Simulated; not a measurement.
## Simulated STM of Au(111)-c(4x2)-Na surface alloy

What would an STM show on Au(111)-c(4x2)-Na surface alloy at several biases?

Calculated with an electronic-structure code; plane-wave DFT, PBE, built-in PAW, in the first sound run; inputs show where later runs differ.

Report form: the programs' logs are mostly left out.

**1. The structure**

The cell holds 16 atoms: 15 Au and 1 Na. Cell: a = 5.770 Å, b = 4.997 Å, c = 24.847 Å, α = 90.0°, β = 90.0°, γ = 90.0°. Vacuum lies along c.

**2. Relaxation**

The structure is relaxed first, because levels and dipoles at a surface follow the positions of the outer atoms.

input.yaml

```yaml
crystal:
  lattice:
    - [5.7699913345, 0.0, 0.0]
    - [0.0, 4.9969590753, 0.0]
    - [0.0, 0.0, 24.8467672949]
  atoms:
    - { symbol: Au, position: [0.0, 0.0, 0.3420968168] }
    - { symbol: Au, position: [0.25, 0.5, 0.3420968168] }
    - { symbol: Au, position: [0.5, 0.0, 0.3420968168] }
    - { symbol: Au, position: [0.75, 0.5, 0.3420968168] }
    - { symbol: Au, position: [0.0, 0.66666667, 0.4369014677] }
    - { symbol: Au, position: [0.25, 0.16666667, 0.4369014677] }
    - { symbol: Au, position: [0.5, 0.66666667, 0.4369014677] }
    - { symbol: Au, position: [0.75, 0.16666667, 0.4369014677] }
    - { symbol: Au, position: [0.0, 0.33333333, 0.5317061185] }
    - { symbol: Au, position: [0.25, 0.83333333, 0.5317061185] }
    - { symbol: Au, position: [0.5, 0.33333333, 0.5317061185] }
    - { symbol: Au, position: [0.75, 0.83333333, 0.5317061185] }
    - { symbol: Au, position: [0.0, 0.0, 0.6265107694] }
    - { symbol: Au, position: [0.25, 0.5, 0.6265107694] }
    - { symbol: Au, position: [0.5, 0.0, 0.6265107694] }
    - { symbol: Na, position: [0.75, 0.5, 0.6579031832] }
kpoints:
  mp_grid: { grid: [5, 6, 1] }
hamiltonian:
  xc: pbe
scf:
  occupations: { method: fermi_dirac, width: 0.1 }
  convergence: { dr2_threshold: 1.0e-08 }
efield:
  axis: 3
  dipole_correction: true
  ramp_position: 0.97
  ramp_width: 0.06
relax:
  f_tol: 0.015
  max_steps: 90
  constraints: [{ sites: [0, 1, 2, 3, 4, 5, 6, 7] }]
output:
  write_potential: true
  write_density: true
  volumetric_format: npy
```

On the command line:

```bash
$ dft run input.yaml --threads 4 --pin off --max-ram 12288MiB --backend cpu --events-out ev --progress --plain --runs-dir out
```

Elapsed: 3.2 min, on 4 threads of Arm Neoverse V2, shared host; peak memory 2.9 GiB; 12 min of CPU time.

Relaxation path:

| step | energy less that of the first step (eV) | largest force component (eV/Å) |
| --- | --- | --- |
| 1 | 0.0000 | 0.3517 |
| 2 | -0.1061 | 0.2730 |
| 3 | -0.1299 | 0.0884 |
| 4 | -0.1355 | 0.0194 |
| 5 | -0.1357 | 0.0014 |

The run keeps the 2 symmetry operations that it works with, so distortions that break them were not tested.

The atoms that moved most (Å):

| atom | dx | dy | dz | length |
| --- | --- | --- | --- | --- |
| Na16 | 0.000 | 0.024 | 0.389 | 0.390 |
| Au14 | 0.000 | 0.029 | 0.182 | 0.184 |
| Au13 | 0.004 | 0.026 | 0.165 | 0.167 |
| Au15 | -0.004 | 0.026 | 0.165 | 0.167 |
| Au12 | 0.000 | -0.006 | 0.151 | 0.151 |
| Au9 | -0.018 | 0.012 | 0.105 | 0.108 |
| Au11 | 0.018 | 0.012 | 0.105 | 0.108 |
| Au10 | 0.000 | -0.011 | 0.058 | 0.059 |

The relaxed structure:

```cif
data_structure
_symmetry_space_group_name_H-M 'P 1'
_symmetry_Int_Tables_number 1
_cell_length_a 5.7700
_cell_length_b 4.9970
_cell_length_c 24.8468
_cell_angle_alpha 90.000
_cell_angle_beta 90.000
_cell_angle_gamma 90.000
_cell_volume 716.39
loop_
_atom_site_label
_atom_site_type_symbol
_atom_site_fract_x
_atom_site_fract_y
_atom_site_fract_z
_atom_site_occupancy
Au1 Au 0.00000 0.00000 0.34210 1
Au2 Au 0.25000 0.50000 0.34210 1
Au3 Au 0.50000 0.00000 0.34210 1
Au4 Au 0.75000 0.50000 0.34210 1
Au5 Au 0.00000 0.66667 0.43690 1
Au6 Au 0.25000 0.16667 0.43690 1
Au7 Au 0.50000 0.66667 0.43690 1
Au8 Au 0.75000 0.16667 0.43690 1
Au9 Au 0.99686 0.33575 0.53594 1
Au10 Au 0.25000 0.83107 0.53404 1
Au11 Au 0.50314 0.33575 0.53594 1
Au12 Au 0.75000 0.83209 0.53778 1
Au13 Au 0.00075 0.00517 0.63314 1
Au14 Au 0.25000 0.50579 0.63382 1
Au15 Au 0.49925 0.00517 0.63314 1
Na16 Na 0.75000 0.50480 0.67355 1
```

Numbers from this step:

* energy at zero smearing: -198724.7926 eV
* work function, upper face: 3.677 eV
* work function, lower face: 5.178 eV
* dipole along the normal: 0.2391 e·Å
* step between the vacuum levels: -1.501 eV

The relaxation took 5 steps and lowered the energy by 0.14 eV; the largest force on the free atoms ends at 0.0014 eV/Å.

The work function of the upper face is 3.68 eV.

**3. Band densities for the images**

This step: plane-wave DFT, PBE, built-in PAW; Tersoff-Hamann images.

In the Tersoff-Hamann model the current follows the density of the states between the Fermi level and the bias, at the tip's place. That density is a faint tail, so the mesh is dense, empty bands are added and converged tightly, and narrow windows give the spectrum.

input.yaml

```yaml
crystal:
  lattice:
    - [5.7699913345, 0.0, 0.0]
    - [0.0, 4.9969590753, 0.0]
    - [0.0, 0.0, 24.8467672949]
  atoms:
    - { symbol: Au, position: [0.0, 0.0, 0.3420968168] }
    - { symbol: Au, position: [0.25, 0.5, 0.3420968168] }
    - { symbol: Au, position: [0.5, 0.0, 0.3420968168] }
    - { symbol: Au, position: [0.75, 0.5, 0.3420968168] }
    - { symbol: Au, position: [0.0, 0.66666667, 0.4369014677] }
    - { symbol: Au, position: [0.25, 0.16666667, 0.4369014677] }
    - { symbol: Au, position: [0.5, 0.66666667, 0.4369014677] }
    - { symbol: Au, position: [0.75, 0.16666667, 0.4369014677] }
    - { symbol: Au, position: [-0.0031431151, 0.3357491079, 0.535943062] }
    - { symbol: Au, position: [0.25, 0.8310687455, 0.5340379024] }
    - { symbol: Au, position: [0.5031431151, 0.3357491079, 0.535943062] }
    - { symbol: Au, position: [0.75, 0.8320873399, 0.5377810544] }
    - { symbol: Au, position: [0.0007508915, 0.0051748178, 0.633140636] }
    - { symbol: Au, position: [0.25, 0.5057880533, 0.6338224247] }
    - { symbol: Au, position: [0.4992491085, 0.0051748178, 0.633140636] }
    - { symbol: Na, position: [0.75, 0.5048031423, 0.6735501201] }
kpoints:
  mp_grid: { grid: [10, 12, 1] }
hamiltonian:
  xc: pbe
scf:
  occupations: { method: fermi_dirac, width: 0.05 }
  convergence: { dr2_threshold: 1.0e-09 }
  n_extra_bands: 31
efield:
  axis: 3
  dipole_correction: true
  ramp_position: 0.97
  ramp_width: 0.06
output:
  band_densities:
    - { e_range: [-0.05, 0] }
    - { e_range: [-0.4, 0] }
    - { e_range: [-1.2, 0] }
    - { e_range: [0, 0.05] }
    - { e_range: [0, 0.4] }
    - { e_range: [0, 1.2] }
    - { e_range: [-2.0, -1.8] }
    - { e_range: [-1.8, -1.6] }
    - { e_range: [-1.6, -1.4] }
    - { e_range: [-1.4, -1.2] }
    - { e_range: [-1.2, -1.0] }
    - { e_range: [-1.0, -0.8] }
    - { e_range: [-0.8, -0.6] }
    - { e_range: [-0.6, -0.4] }
    - { e_range: [-0.4, -0.2] }
    - { e_range: [-0.2, 0.0] }
    - { e_range: [0.0, 0.2] }
    - { e_range: [0.2, 0.4] }
    - { e_range: [0.4, 0.6] }
    - { e_range: [0.6, 0.8] }
    - { e_range: [0.8, 1.0] }
    - { e_range: [1.0, 1.2] }
    - { e_range: [1.2, 1.4] }
    - { e_range: [1.4, 1.6] }
    - { e_range: [1.6, 1.8] }
    - { e_range: [1.8, 2.0] }
  band_residual_tolerance: 0.0001
  dos: { projected: true, e_range: [-5, 4] }
  write_potential: true
  write_density: true
  volumetric_format: npy
```

The job ended after 3.6 min (4 threads; peak memory 6.2 GiB).

Numbers from this step:

* energy at zero smearing: -198724.8426 eV
* work function, upper face: 3.657 eV
* work function, lower face: 5.156 eV
* dipole along the normal: 0.2388 e·Å
* decay constant at -0.05 V: 1.089 Å⁻¹
* decay constant at -0.4 V: 1.060 Å⁻¹
* decay constant at -1.2 V: 1.081 Å⁻¹
* decay constant at +0.05 V: 1.002 Å⁻¹
* decay constant at +0.4 V: 0.9741 Å⁻¹
* decay constant at +1.2 V: 0.9237 Å⁻¹
* step between the vacuum levels: -1.499 eV

Tip height over the top atom over a1 and a2. Constant current at the density 3.021e-07 e/Å^3, sample bias +0.05 V.

Ten even steps from '0' (4.445 Å) to '9' (4.542 Å):
```
87766666778899999998
88776667788999999999
88776667788999999999
87766666778899999998
77665556677889999988
76554445567788888887
55443334455677888776
44322222344566777665
33211111233455666554
32110001123344555443
21100000112334444433
21100000112334444433
22100000122334444433
32211111223444555444
43322222334455555554
55443334455666666666
66554445566777777777
77665556677888888888
```
Columns: a1 from 0 to 0.95; rows upwards: a2 from 0 to 0.944.

Tip height over the top atom over a1 and a2. Constant current at the density 5.754e-05 e/Å^3, sample bias +0.4 V.

Values in Å, 12 rows by 16 columns, each cell a mean:
```
3.00 2.97 2.94 2.91 2.90 2.91 2.94 2.97 3.01 3.03 3.05 3.06 3.06 3.06 3.05 3.03
3.00 2.97 2.94 2.92 2.92 2.93 2.95 2.97 3.01 3.03 3.04 3.05 3.05 3.05 3.04 3.02
3.00 2.98 2.96 2.95 2.94 2.95 2.96 2.98 3.00 3.02 3.03 3.04 3.04 3.04 3.03 3.02
3.00 2.99 2.97 2.97 2.96 2.97 2.98 2.99 3.00 3.02 3.03 3.03 3.03 3.03 3.02 3.01
3.00 3.00 2.99 2.99 2.99 2.99 2.99 3.00 3.01 3.01 3.02 3.03 3.03 3.03 3.02 3.01
3.01 3.00 3.00 3.00 3.00 3.00 3.00 3.00 3.01 3.01 3.02 3.02 3.03 3.02 3.02 3.01
3.00 3.00 2.99 2.99 2.99 2.99 2.99 3.00 3.01 3.01 3.02 3.03 3.03 3.03 3.02 3.01
3.00 2.99 2.98 2.97 2.97 2.97 2.98 2.99 3.00 3.02 3.03 3.03 3.03 3.03 3.02 3.01
3.00 2.98 2.96 2.94 2.94 2.94 2.96 2.98 3.00 3.02 3.03 3.04 3.04 3.04 3.03 3.02
3.00 2.97 2.94 2.92 2.91 2.92 2.95 2.97 3.00 3.03 3.04 3.05 3.05 3.05 3.04 3.02
3.00 2.96 2.93 2.91 2.90 2.91 2.94 2.97 3.01 3.03 3.05 3.06 3.06 3.06 3.05 3.03
3.00 2.97 2.93 2.90 2.90 2.91 2.94 2.97 3.01 3.03 3.05 3.06 3.06 3.06 3.05 3.03
```
Columns: a1 from 0 to 0.95; rows upwards: a2 from 0 to 0.944.

Tip height over the top atom over a1 and a2. Constant current at the density 1.962e-04 e/Å^3, sample bias +1.2 V.

Values in Å, 12 rows by 16 columns, each cell a mean:
```
2.98 2.93 2.89 2.86 2.85 2.86 2.90 2.94 2.99 3.02 3.04 3.06 3.06 3.06 3.04 3.02
2.98 2.94 2.91 2.88 2.87 2.89 2.91 2.95 2.99 3.02 3.04 3.05 3.06 3.05 3.04 3.02
2.99 2.97 2.94 2.92 2.92 2.93 2.95 2.97 3.00 3.02 3.04 3.05 3.05 3.05 3.04 3.02
3.00 2.99 2.97 2.96 2.96 2.96 2.97 2.99 3.01 3.03 3.04 3.05 3.05 3.05 3.04 3.02
3.02 3.01 3.00 3.00 3.00 3.00 3.00 3.01 3.02 3.03 3.04 3.05 3.05 3.05 3.04 3.03
3.03 3.02 3.01 3.01 3.01 3.01 3.01 3.02 3.03 3.04 3.05 3.05 3.05 3.05 3.04 3.04
3.02 3.01 3.01 3.00 3.00 3.00 3.01 3.01 3.03 3.04 3.05 3.05 3.06 3.05 3.05 3.04
3.01 3.00 2.98 2.98 2.97 2.98 2.99 3.00 3.02 3.03 3.05 3.05 3.06 3.05 3.04 3.03
3.00 2.97 2.95 2.93 2.92 2.93 2.95 2.98 3.01 3.03 3.05 3.06 3.06 3.06 3.04 3.03
2.99 2.95 2.92 2.89 2.88 2.90 2.92 2.96 3.00 3.03 3.05 3.06 3.06 3.06 3.04 3.02
2.98 2.94 2.89 2.86 2.85 2.87 2.90 2.94 2.99 3.02 3.05 3.06 3.06 3.06 3.04 3.02
2.98 2.93 2.89 2.85 2.84 2.86 2.89 2.94 2.99 3.02 3.05 3.06 3.06 3.06 3.04 3.02
```
Columns: a1 from 0 to 0.95; rows upwards: a2 from 0 to 0.944.

Tip height over the top atom over a1 and a2. Constant current at the density 1.025e-06 e/Å^3, sample bias -0.05 V.

Ten even steps from '0' (2.10 Å) to '9' (3.35 Å):
```
98888888889999999999
98888888889999999999
88887778888999999999
88777777788888999888
77766666777788888887
66655555666677777776
54444444445555666555
33333333333344444443
11111111111123333321
00000000000123333321
10000000001234444432
32110001123455555554
54332223345566777665
66544444566777888777
77665556677888888888
88777677788899999998
88877777888999999999
98888888889999999999
```
Columns: a1 from 0 to 0.95; rows upwards: a2 from 0 to 0.944.

Density over a1 and a2. Constant height 4.5 Å over the top atom, sample bias -0.4 V.

Ten even steps from '_' (1.40 × 1e-6 e/Å³) to '@' (1.69 × 1e-6 e/Å³):
```
++--::..______..::--++**%%@@@@@@@@@@%%**
++==::..........::==++**##%%@@@@@@%%##**
++==--::......::--==++**####%%%%%%####**
====--::::::::::--====++****######****++
====------::------====++++++++**++++++++
====--------------======================
--------------------------====--====----
------==========------------------------
----------==----------------------------
----------------------------------------
----------------------------------------
----::::::::::::::------==============--
----::::......::::----==++++++++++++++==
==--::....__....::--==++++****##****++++
==--::..______..::--==++**####%%####**++
==--::..______..::--==**##%%%%@@%%%%##**
++--::..______..::--++**##%%@@@@@@%%##**
++--::..______..::--++**%%@@@@@@@@@@%%**
```
Columns: a1 from 0 to 0.95; rows upwards: a2 from 0 to 0.944.

Table of local density of states 4 A over the top atom by energy, zero at the Fermi level; values in e/(Å³ eV):

| energy (eV) | mean over the cell | over Na (atom 16) | over Au (atom 13) |
| --- | --- | --- | --- |
| -1.90 | 2.0e-6 | 2.0e-6 | 2.0e-6 |
| -1.70 | 1.7e-6 | 1.5e-6 | 1.8e-6 |
| -1.50 | 2.1e-6 | 1.7e-6 | 2.2e-6 |
| -1.30 | 4.8e-6 | 4.9e-6 | 5.0e-6 |
| -1.10 | 4.2e-6 | 4.2e-6 | 4.2e-6 |
| -0.90 | 8.7e-6 | 8.7e-6 | 8.8e-6 |
| -0.70 | 5.8e-6 | 4.4e-6 | 6.1e-6 |
| -0.50 | 7.2e-6 | 8.0e-6 | 7.3e-6 |
| -0.30 | 9.3e-6 | 8.5e-6 | 1.0e-5 |
| -0.10 | 1.3e-5 | 1.3e-5 | 1.3e-5 |
| -0.03 | 2.3e-6 | 1.3e-6 | 3.8e-6 |
| 0.03 | 1.7e-5 | 1.7e-5 | 1.7e-5 |
| 0.10 | 2.3e-5 | 2.3e-5 | 2.2e-5 |
| 0.30 | 1.9e-5 | 2.1e-5 | 2.0e-5 |
| 0.50 | 9.4e-6 | 1.1e-5 | 1.1e-5 |
| 0.70 | 5.3e-5 | 5.9e-5 | 5.1e-5 |
| 0.90 | 1.0e-5 | 1.5e-5 | 8.7e-6 |
| 1.10 | 4.2e-5 | 4.3e-5 | 4.0e-5 |
| 1.30 | 6.1e-5 | 8.1e-5 | 5.8e-5 |
| 1.50 | 3.7e-5 | 4.5e-5 | 3.6e-5 |
| 1.70 | 4.9e-5 | 7.2e-5 | 4.2e-5 |
| 1.90 | 1.6e-4 | 2.1e-4 | 1.5e-4 |

States from 0 to 0.4 eV. The planar mean of the window's density by height over the top atom:

| height over the top atom (Å) | planar mean of the window's density (e/Å³) |
| --- | --- |
| 1.50 | 8.5e-4 |
| 1.75 | 5.6e-4 |
| 2.00 | 3.6e-4 |
| 2.25 | 2.3e-4 |
| 2.50 | 1.5e-4 |
| 2.75 | 9.2e-5 |
| 3.00 | 5.8e-5 |
| 3.25 | 3.6e-5 |
| 3.50 | 2.2e-5 |
| 3.75 | 1.4e-5 |
| 4.00 | 8.4e-6 |
| 4.25 | 5.2e-6 |
| 4.50 | 3.1e-6 |
| 4.75 | 1.9e-6 |
| 5.00 | 1.2e-6 |
| 5.25 | 7.1e-7 |
| 5.50 | 4.4e-7 |
| 5.75 | 2.7e-7 |
| 6.00 | 1.6e-7 |
| 6.25 | 9.9e-8 |
| 6.50 | 6.1e-8 |
| 6.75 | 3.7e-8 |

Projected DOS per atom over height of the atomic layer and energy from the Fermi level. Layers: Au4 Au4 Au4 Au3 Na from below.

Values in states/eV, 22 rows by 5 columns, each cell a mean:
```
0.22 0.22 0.20 0.17 0.44
0.15 0.15 0.13 0.17 0.52
0.13 0.14 0.14 0.11 0.23
0.15 0.18 0.19 0.12 0.23
0.14 0.17 0.18 0.13 0.18
0.19 0.19 0.20 0.16 0.22
0.18 0.21 0.19 0.16 0.19
0.26 0.25 0.25 0.25 0.17
0.23 0.24 0.22 0.22 0.17
0.27 0.26 0.26 0.25 0.17
0.29 0.25 0.27 0.30 0.13
0.27 0.24 0.26 0.31 0.10
0.31 0.25 0.29 0.35 0.13
0.80 0.57 0.63 0.69 0.07
2.56 2.79 2.56 2.14 0.10
2.55 2.03 1.98 2.78 0.11
2.58 1.74 1.98 3.14 0.08
2.37 1.53 2.22 3.27 0.06
2.45 1.45 1.71 3.01 0.09
3.02 2.49 2.38 2.86 0.05
2.27 2.20 2.17 2.40 0.04
1.67 2.30 2.50 2.05 0.06
```
Columns: height of the atomic layer (Å) from 8.5 to 16.7 (not evenly spaced); rows upwards: energy from the Fermi level (eV) from -4.97 to 3.92.

Band density in the ca plane at fractional y = 0.500, with atoms of Au and Na within 0.2 Å of it.

Ten steps, logarithmic in the rise over the least value, from '0' (0.00 × 1e-3 Å⁻³) to '9' (2.58 × 1e-3 Å⁻³), each cell a mean:
```
44422454544445654322333211000000000000000000
88642344445555555432221100000000000000000000
99752344455555555432211330000000000000000000
89873245555555555432211441000000000000000000
99752344455555555432211330000000000000000000
78642344445555555432221100000000000000000000
45422454544445654322333221000000000000000000
44322554554445653233444332100000000000000000
67543454444334553345565442100000000000000000
89653344443323443445675543210000000000000000
99764344443322223444896454210000000000000000
99764344443322223444896454210000000000000000
89653344443323443445675543210000000000000000
66543454444334553345565442100000000000000000
44322554554445653233444332100000000000000000
```
Columns run along c (16.0 Å, from fractional 0.33 to 0.98 of the cell), rows up along a (5.8 Å). Atoms in or near the plane, at fractional coordinates: Au at (0.34, 0.25), Au at (0.34, 0.75), Au at (0.63, 0.25), Na at (0.67, 0.75).

Band density in the ca plane at fractional y = 0.500, with atoms of Au and Na within 0.2 Å of it.

Ten steps, logarithmic in the rise over the least value, from '0' (0.00 × 1e-2 Å⁻³) to '9' (4.12 × 1e-2 Å⁻³), each cell a mean:
```
55544566654456766543334443321100000000000000
77653455544455665543332222221000000000000000
89863344444445555443221341111000000000000000
99863344443445555443222552111000000000000000
89863344444445555443221341111000000000000000
77654455544455665543332222221000000000000000
56544566654456766543344443321100000000000000
55544567654456766544445554321100000000000000
66544556654456665444566655321100000000000000
88753455544445555446777765432100000000000000
99873344444344544347997776432100000000000000
99873344444344544347997776432100000000000000
88753455544445555445777765432100000000000000
66544556654456665444556655321100000000000000
55544567654456766544445544321100000000000000
```
Columns run along c (16.0 Å, from fractional 0.33 to 0.98 of the cell), rows up along a (5.8 Å). Atoms in or near the plane, at fractional coordinates: Au at (0.34, 0.25), Au at (0.34, 0.75), Au at (0.63, 0.25), Na at (0.67, 0.75).

[end of part 1 of 2]

[Logs are printed without paths, hosts, clocks, repeated set-up lines and the standing remarks that a program may print on its own settings, such as how far it seeks lower states.]

[Hosts, paths, dates, database ids (printed as entryN), source tags and the programs' standing remarks are cut or masked in the printed files.]
